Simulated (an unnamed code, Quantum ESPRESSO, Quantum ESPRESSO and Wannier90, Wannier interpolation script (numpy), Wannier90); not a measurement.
## Berry curvature and Hall response of free-standing triangular Ru monolayer, spacing 2.74 A

Aim: the intrinsic anomalous Hall and Nernst conductivities of free-standing triangular Ru monolayer, spacing 2.74 A, and how far they are converged.

Program: Quantum ESPRESSO and Wannier90. Level of theory: PBE, plane waves, spinors with spin–orbit coupling; Wannier interpolation. Results are calculated unless marked as measured.

Most raw output is cut from this account.

## Step 1: The starting structure

The cell holds 1 atom: 1 Ru. Cell: a = 2.740 Å, b = 2.740 Å, c = 14.000 Å, α = 90.0°, β = 90.0°, γ = 120.0°. model lattice. Vacuum lies along c.

Structure file:

```cif
data_structure
_symmetry_space_group_name_H-M 'P 1'
_symmetry_Int_Tables_number 1
_cell_length_a 2.7400
_cell_length_b 2.7400
_cell_length_c 14.0000
_cell_angle_alpha 90.000
_cell_angle_beta 90.000
_cell_angle_gamma 120.000
_cell_volume 91.02
loop_
_atom_site_label
_atom_site_type_symbol
_atom_site_fract_x
_atom_site_fract_y
_atom_site_fract_z
_atom_site_occupancy
Ru1 Ru 0.00000 0.00000 0.50000 1
```

 

## Step 2: Self-consistent run

Anomalous and spin Hall currents need spin–orbit coupling here, so the states are spinors from the start. The run fixes the density and the energy scale for the windows of the Wannier step. With the coupling on, the direction of the moments lowers the symmetry and decides which components may be finite.

Starting order: parallel moments, majority spin along (0.00, 0.00, 1.00).

scf.in

```
&control
  calculation = 'scf', prefix = 'w', outdir = './tmp', pseudo_dir = './pseudo'
/
&system
  ibrav = 0, nat = 1, ntyp = 1
  ecutwfc = 71
  occupations = 'smearing', smearing = 'fd', degauss = 0.003675
  nbnd = 29
  noncolin = .true., lspinorb = .true.
  starting_magnetization(1) = 0.141, angle1(1) = 0.0000, angle2(1) = 0.0000
/
&electrons
  conv_thr = 1e-09, mixing_beta = 0.4, mixing_mode = 'plain', electron_maxstep = 100
/
CELL_PARAMETERS angstrom
 2.74000000 0.00000000 0.00000000
 -1.37000000 2.37291000 0.00000000
 0.00000000 0.00000000 14.00000000
ATOMIC_SPECIES
 Ru 1.0 Ru.upf
ATOMIC_POSITIONS crystal
 Ru 0.00000000 0.00000000 0.50000000
K_POINTS automatic
 9 9 1 0 0 0
```

Launch:

```console
> OMP_NUM_THREADS=1 mpirun -n 2 pw.x -nk 2 -in scf.in > scf.out
```

Elapsed: 46 s, on 2 MPI ranks of Arm Neoverse V1, shared host.

Numbers from this step:

```yaml
fermi_energy: -0.856 eV
magnetization: 0, 0, 1.94 μB
absolute_magnetization: 1.95 μB
```

Spin moment in the sphere by atom:

```
atom  x (μB)  y (μB)  z (μB)  size
 Ru1    0.00    0.00    1.65  1.65
```

The run ends ferromagnetic, in the typed pattern.

## Step 3: States along a path

A path that lies mostly off the mesh serves as the test of the interpolation.

bands.in

```
&control
  calculation = 'bands', prefix = 'w', outdir = './tmp', pseudo_dir = './pseudo', verbosity = 'low'
/
&system
  ibrav = 0, nat = 1, ntyp = 1
  ecutwfc = 71
  occupations = 'smearing', smearing = 'fd', degauss = 0.003675
  nbnd = 29
  noncolin = .true., lspinorb = .true.
  starting_magnetization(1) = 0.141, angle1(1) = 0.0000, angle2(1) = 0.0000
/
&electrons
  conv_thr = 1e-09, mixing_beta = 0.4, mixing_mode = 'plain', electron_maxstep = 100, diago_full_acc = .true.
/
CELL_PARAMETERS angstrom
 2.74000000 0.00000000 0.00000000
 -1.37000000 2.37291000 0.00000000
 0.00000000 0.00000000 14.00000000
ATOMIC_SPECIES
 Ru 1.0 Ru.upf
ATOMIC_POSITIONS crystal
 Ru 0.00000000 0.00000000 0.50000000
K_POINTS crystal_b
4
 0.00000000 0.00000000 0.00000000 10
 0.49999997 0.00000004 0.00000000 10
 0.33333331 0.33333340 0.00000000 10
 0.00000000 0.00000000 0.00000000 10
```

Launch:

```console
> OMP_NUM_THREADS=1 mpirun -n 2 pw.x -nk 2 -in bands.in > bands.out
```

Wall time 80 s (2 MPI ranks); 2.7 min of CPU time.

## Step 4: Non-self-consistent run

This interface needs every point of a uniform mesh, without symmetry, and many empty states for the outer window.

nscf.in

```
&control
  calculation = 'nscf', prefix = 'w', outdir = './tmp', pseudo_dir = './pseudo', verbosity = 'low'
/
&system
  ibrav = 0, nat = 1, ntyp = 1
  ecutwfc = 71
  occupations = 'smearing', smearing = 'fd', degauss = 0.003675
  nbnd = 89
  noncolin = .true., lspinorb = .true.
  starting_magnetization(1) = 0.141, angle1(1) = 0.0000, angle2(1) = 0.0000
  nosym = .true., noinv = .true.
/
&electrons
  conv_thr = 1e-09, mixing_beta = 0.4, mixing_mode = 'plain', electron_maxstep = 100, diago_full_acc = .true.
/
CELL_PARAMETERS angstrom
 2.74000000 0.00000000 0.00000000
 -1.37000000 2.37291000 0.00000000
 0.00000000 0.00000000 14.00000000
ATOMIC_SPECIES
 Ru 1.0 Ru.upf
ATOMIC_POSITIONS crystal
 Ru 0.00000000 0.00000000 0.50000000
K_POINTS crystal
36
 0.0000000000 0.0000000000 0.0000000000 0.02777778
 0.0000000000 0.1666666667 0.0000000000 0.02777778
 0.0000000000 0.3333333333 0.0000000000 0.02777778
 ... (the rest of the uniform mesh)
```

Launch:

```console
> OMP_NUM_THREADS=1 mpirun -n 2 pw.x -nk 2 -in nscf.in > nscf.out
```

Elapsed: 7.1 min, on 2 MPI ranks.

## Step 5: Overlaps, projections and spin matrices

Overlaps between neighbouring points give spreads and the position operator; the spin matrices serve the spin current.

pw2wan.in

```
&inputpp
  outdir = './tmp', prefix = 'w', seedname = 'w'
  write_mmn = .true., write_amn = .true., write_spn = .true., spn_formatted = .true.
/
```

Launch:

```console
> OMP_NUM_THREADS=1 mpirun -n 2 pw2wannier90.x -in pw2wan.in > pw2wannier90.out
```

Run time: 59 s. Hardware: 2 MPI ranks; 1.9 min of CPU time.

## Step 6: Wannier90

The subspace is chosen for smoothness across the zone with the frozen states kept; with no localisation steps the functions are the projections of the trial orbitals on that subspace.

w.win

```
num_wann = 18
num_bands = 81
exclude_bands = 1-8
dis_win_max = 30.09
dis_froz_max = 2.14
dis_num_iter = 40
dis_conv_tol = 1e-7
dis_mix_ratio = 0.8
num_iter = 0
conv_tol = 1e-6
conv_window = 4
num_print_cycles = 50
guiding_centres = true
spinors = true
spn_formatted = true
write_u_matrices = true
begin projections
f=0.000000,0.000000,0.500000:s;p;d
end projections
begin unit_cell_cart
ang
 2.74000000 0.00000000 0.00000000
 -1.37000000 2.37291000 0.00000000
 0.00000000 0.00000000 14.00000000
end unit_cell_cart
begin atoms_frac
Ru 0.00000000 0.00000000 0.50000000
end atoms_frac
mp_grid = 6 6 1
begin kpoints
 0.0000000000 0.0000000000 0.0000000000
 0.0000000000 0.1666666667 0.0000000000
 0.0000000000 0.3333333333 0.0000000000
 ... (the rest of the uniform mesh)
end kpoints
```

Launch:

```console
> OMP_NUM_THREADS=1 mpirun -n 2 wannier90.x w > wannier90.out
```

Wannier90's subspace iteration was stopped at its cap, which is common practice; the check of the interpolation is the first test of the model.

Numbers from this step:

```yaml
gauge_invariant_spread: 17.61 Å²
diagonal_spread: 2.21e-4 Å²
off_diagonal_spread: 11.71 Å²
total_spread: 29.32 Å²
```

## Step 7: Check of the interpolation

Before any sum the model is held against the path.

w.win

```
(the same file with)
geninterp = true
```

Launch:

```console
> OMP_NUM_THREADS=1 postw90.x w > geninterp.out
```

Wannier model against the run's bands. The electronic bands at the labelled points (eV, zero at the Fermi level; # counts the bands kept):

```
  point     #5     #6     #7     #8     #9   #10   #11   #12
      Γ  -1.78  -1.13  -0.84  -0.82   0.03  0.18  0.99  1.48
halfway  -1.49  -1.18  -0.92  -0.39  -0.29  0.07  0.60  1.21
      M  -0.97  -0.57   0.87   0.94   1.61  2.67  2.97  3.44
halfway  -1.21  -0.95  -0.36   0.18   0.46  0.97  5.40  6.10
      K  -1.36  -1.28  -1.13  -0.91  -0.87  1.00  8.56  8.89
halfway  -2.06  -1.39  -1.11  -0.55   0.29  0.70  0.90  1.61
      Γ  -1.78  -1.13  -0.84  -0.82   0.03  0.18  0.99  1.48
```

The same for DFT:

```
point     #5     #6     #7     #8     #9   #10   #11   #12
    Γ  -1.78  -1.13  -0.84  -0.82   0.03  0.18  0.99  1.48
    M  -0.97  -0.57   0.87   0.94   1.61  2.67  2.97  3.35
    K  -1.36  -1.28  -1.13  -0.91  -0.87  1.00  8.28  8.30
    Γ  -1.78  -1.13  -0.84  -0.82   0.03  0.18  0.99  1.48
```

Numbers from this step:

```
miss along the path near the Fermi energy, r.m.s.  : 0.0266 eV
miss along the path near the Fermi energy, largest : 0.1524 eV
```

## Step 8: Hall conductivity by postw90

postw90 sums the same curvature point by point at zero temperature, here on a coarse mesh as a check of size and sign.

w.win

```
(the same file with)
berry = true
berry_task = ahc
berry_kmesh = 66 66 1
berry_curv_adpt_kmesh = 5
berry_curv_adpt_kmesh_thresh = 50
fermi_energy_min = -1.8560
fermi_energy_max = 0.1440
fermi_energy_step = 0.1
```

Launch:

```console
> OMP_NUM_THREADS=1 mpirun -n 2 postw90.x w > ahc.out
```

T = 0 K, mesh [66, 66, 1]. Anomalous Hall conductivity, xy against shift of the Fermi energy, zero at the Fermi energy typed for the model:

```
shift of the Fermi energy (eV)  anomalous Hall conductivity, xy (e²/h)
                        -1.000                                   -1.26
                        -0.900                                   0.189
                        -0.800                                  -0.844
                        -0.700                                   -1.69
                        -0.600                                   -2.34
                        -0.500                                  -0.262
                        -0.400                                   -1.21
                        -0.300                                   -1.32
                        -0.200                                   -1.25
                        -0.100                                   0.155
                         0.000                                  -0.543
                         0.100                                  -0.741
                         0.200                                  -0.195
                         0.300                                  -0.233
                         0.400                                  -0.374
                         0.500                                  -0.364
                         0.600                                   -0.34
                         0.700                                  -0.801
                         0.800                                   -1.24
                         0.900                                   -2.26
                         1.000                                   -1.30
```

The scan is centred on the Fermi energy typed for the model. At zero temperature and on this coarse mesh it is a rough check: at zero shift it gives -0.543 against 0.023 from the script's dense sum, whose Fermi energy is moved by -21 meV, the other sign, so this small value isn't confirmed.

## Step 9: Sums over the zone

Now the model is summed over the zone. Several meshes show the convergence; the finer ones use the symmetry of the state to skip equivalent points.

A script takes Wannier90's subspace and gauge as they are, with no iterations of its own, and reads the exact spin matrices. Pairs of states closer than 0.02 eV are damped in the spin and orbital sums (the key broadening serves the optics alone). Meshes are rounded to multiples of the Wannier mesh, and the results are averaged over the point group, which imposes its zeros and equalities. The key l_leaves_out drops the listed p shells from the orbital operator. The cell holds 14.0 Å along the normal, vacuum included. Logs give S/cm of that cell; tables and results give the sheet's conductance, and components with a current or field along the normal have no meaning. The axis is that of the majority spin, which the programs print as a positive magnetization.

berry.in

```
seed = w
model = wannier90
reduce_mesh = true
fermi_energy = -0.85597
temperature = 100
threads = 2
electrons = 8
moments = 0.000 -0.000 1.653
meshes = 66 66 1  150 150 1  222 222 1
outer_window = -6.28 30.09
frozen_window = -6.28 2.14
l_leaves_out = 2  # p shells of the metals
broadening = 0.2
plane = -0.5 -0.5 -0.0  1 0 0  0 1 0
plane_points = 61
node_window = 0.2
node_mesh = 14
```

Launch:

```console
> python berry.py berry.in
```

It took 7.1 s on 2 threads; peak memory 0.2 GiB.

Counting electrons on the dense mesh moves the Fermi energy by -21 meV from the typed one; the mesh and smearing of the self-consistent run and the miss of the model all enter. All sums of the script use the moved value.

The model follows the run's bands within 1.5 eV of the Fermi energy to 27 meV r.m.s. and 152 meV at worst, inside the 50 and 400 meV that were set as limits.

On the meshes from coarse to fine the Hall conductance at 100 K reads 0.057, 0.019 and 0.023 e²/h. The value is small, and the last step changes it by about 0.004.

On the meshes from coarse to fine the spin Hall component z:xy at 100 K reads 0.634, 0.628 and 0.627 (hbar/e) e²/h. The last step changes it by under 1 %, so at the Fermi energy the sum has settled for this model.

T = 100 K, mesh [222, 222, 1]. The anomalous Hall conductivity, xy by shift of the Fermi energy, zero at the neutral filling:

```
shift of the Fermi energy (eV)  anomalous Hall conductivity, xy (e²/h)
                         -1.50                                  -0.458
                         -1.35                                   0.476
                         -1.20                                   0.031
                         -1.05                                  -0.993
                         -0.95                                   -1.24
                         -0.80                                  -0.659
                         -0.65                                   -2.39
                         -0.50                                   0.084
                         -0.35                                   -2.06
                         -0.20                                   -1.32
                         -0.05                                   0.803
                          0.00                                   0.023
                          0.05                                  -0.811
                          0.20                                  -0.213
                          0.35                                  -0.267
                          0.50                                  -0.371
                          0.65                                  -0.631
                          0.80                                   -1.39
                          0.95                                   -1.35
                          1.05                                   -1.97
                          1.20                                  -0.629
                          1.35                                  -0.103
                          1.50                                   0.697
```

T = 100 K, mesh [222, 222, 1]. Table of anomalous Nernst conductivity, xy by shift of the Fermi energy, zero at the neutral filling:

shift of the Fermi energy (eV), anomalous Nernst conductivity, xy (nA/K) and a bar from the least value:
```
    -1.50      -0.21 ###############
    -1.40      -0.88 ############
    -1.30       0.10 ################
    -1.20       0.43 ##################
    -1.10       2.70 #############################
    -1.00       0.32 ##################
    -0.90      -2.90 ###
    -0.80       0.65 ###################
    -0.65       1.47 #######################
    -0.55      -3.44 
    -0.45       1.41 #######################
    -0.35      -0.66 #############
    -0.25      -0.10 ################
    -0.15      -0.68 #############
    -0.05      -0.59 #############
     0.00       2.48 ############################
     0.05       0.66 ###################
     0.15      -0.83 ############
     0.25       0.05 ################
     0.35       0.07 ################
     0.45       0.10 #################
     0.55       0.16 #################
     0.65       0.18 #################
     0.80       1.25 ######################
     0.90      -0.20 ###############
     1.00       3.00 ##############################
     1.10      -0.98 ###########
     1.20      -0.74 #############
     1.30      -0.33 ##############
     1.40      -0.36 ##############
     1.50      -0.40 ##############
```

Bands and moments of 0 K. Anomalous Nernst conductivity, xy against T:

```
T (K)  anomalous Nernst conductivity, xy (nA/K)
   50                                      1.40
  100                                      2.48
  150                                      3.01
  200                                      3.13
  300                                      2.71
  400                                      1.97
  500                                      1.22
```

T = 100 K, mesh [222, 222, 1]. Spin Hall conductivity, z:xy against shift of the Fermi energy, zero at the neutral filling:

shift of the Fermi energy (eV), spin Hall conductivity, z:xy ((hbar/e) e²/h) and a bar from the least value:
```
    -1.50       0.40 ##############
    -1.40       0.57 ################
    -1.35       0.48 ###############
    -1.25       0.25 ############
    -1.20       0.04 ##########
    -1.10      -0.68 #
    -1.00      -0.68 #
    -0.95      -0.73 
    -0.85       0.23 ############
    -0.75       0.09 ##########
    -0.70       0.24 ############
    -0.60       0.38 ##############
    -0.55       0.43 ##############
    -0.45       0.19 ###########
    -0.35      -0.14 #######
    -0.30       0.18 ###########
    -0.20       0.37 ##############
    -0.10       0.57 ################
    -0.05       0.68 #################
     0.00       0.63 #################
     0.05       0.59 ################
     0.10       0.50 ###############
     0.20       0.15 ###########
     0.30       0.18 ###########
     0.35       0.19 ###########
     0.45       0.24 ############
     0.55       0.32 #############
     0.60       0.36 #############
     0.70       0.51 ###############
     0.75       0.64 #################
     0.85       1.00 #####################
     0.95       1.66 #############################
     1.00       1.72 ##############################
     1.10       1.14 #######################
     1.20       0.65 #################
     1.25       0.58 ################
     1.35       0.54 ################
     1.40       0.55 ################
     1.50       0.76 ##################
```

Sign(Ω) log10(1 + |Ω|/Å²), Ω along z of the filled states over k along [1.0, 0.0, 0.0] and k along [0.0, 1.0, 0.0].

Ten even steps from '_' (-1.11) to '@' (1.51), each cell a mean:
```
============================================================
============================================================
==========++================================================
==========**++============++++==============================
========++**++++++++++++++++++**++==========================
==========++++++**==========++++++==========================
============++++::____::::____--++++========================
============++==____::======::____--++++====================
============++==..====********++==::::++++==================
========++++++==..--++**%%@@@@%%**++--..==++==++++==========
========++**++++::__==**%%@@**%%@@##++..__++++++**==========
==========**++++++__..++##@@%%**@@%%**==__::++++**++========
==========++++==++==..--++**%%@@@@%%**++--..==++++++========
==================++++::::==++********====..==++============
====================++++--____::======::____==++============
========================++++--____::::____::++++============
==========================++++++==========**++++++==========
==========================++**++++++++++++++++++**++========
==============================++++============++**==========
================================================++==========
============================================================
============================================================
```
Columns: k along [1.0, 0.0, 0.0] from -0.5 to 0.5; rows upwards: k along [0.0, 1.0, 0.0] from -0.5 to 0.5.

## Step 10: Results

| Item | Value |
| --- | --- |
| state | ferromagnetic |
| anomalous Hall conductivity at 100 K, σ_xy | 0.023 e²/h |
| anomalous Nernst conductivity at 100 K, α_xy | 2.48 nA/K |
| spin Hall conductivity z:xy (spin:current,field) at 100 K | 0.627 (hbar/e) e²/h |
| Wannier functions | 18, miss along the path 27 meV r.m.s. near the Fermi energy |

In words: At 100 K the intrinsic Hall conductivity of the sheet is 0.023 e²/h. The spin Hall conductivity z:xy is 0.627 (hbar/e) e²/h. A shift of the Fermi energy by ±0.1 eV moves the largest component between -0.855 and 0.803 e²/h, so doping, disorder or another functional can change it much. The curve is so steep there that the model's miss of 27 meV alone stands for about 0.43 e²/h. The curvature on the map reaches about 82 Å². In the results only the spin Hall component with the spin along the moments is given; where spin–orbit splittings are small, it also hangs on the damping of close pairs (0.02 eV here). Only the intrinsic part is computed; wherever there are carriers, scattering adds side-jump and skew parts of either sign. The typed magnetic state was kept; it was not shown to be the lowest, and a real sample may order otherwise. The atoms were not relaxed.

[Logs and program files are shortened in this print: banners, set-up blocks, solver, clock and traceback lines can be left out without a mark of their own.]

[Logs are printed without paths, hosts, clocks, repeated set-up lines and the standing remarks that a program may print on its own settings, such as how far it seeks lower states.]

[Hosts, paths, dates, database ids (printed as entryN), source tags and the programs' standing remarks are cut or masked in the printed files.]

[Where a cell is said to come from a database of computed structures, the database is the Materials Project.]

[Lattice constants of own cells that a recipe calls measured were typed without a cited source.]

[This study's Quantum ESPRESSO runs used version 7.5.]
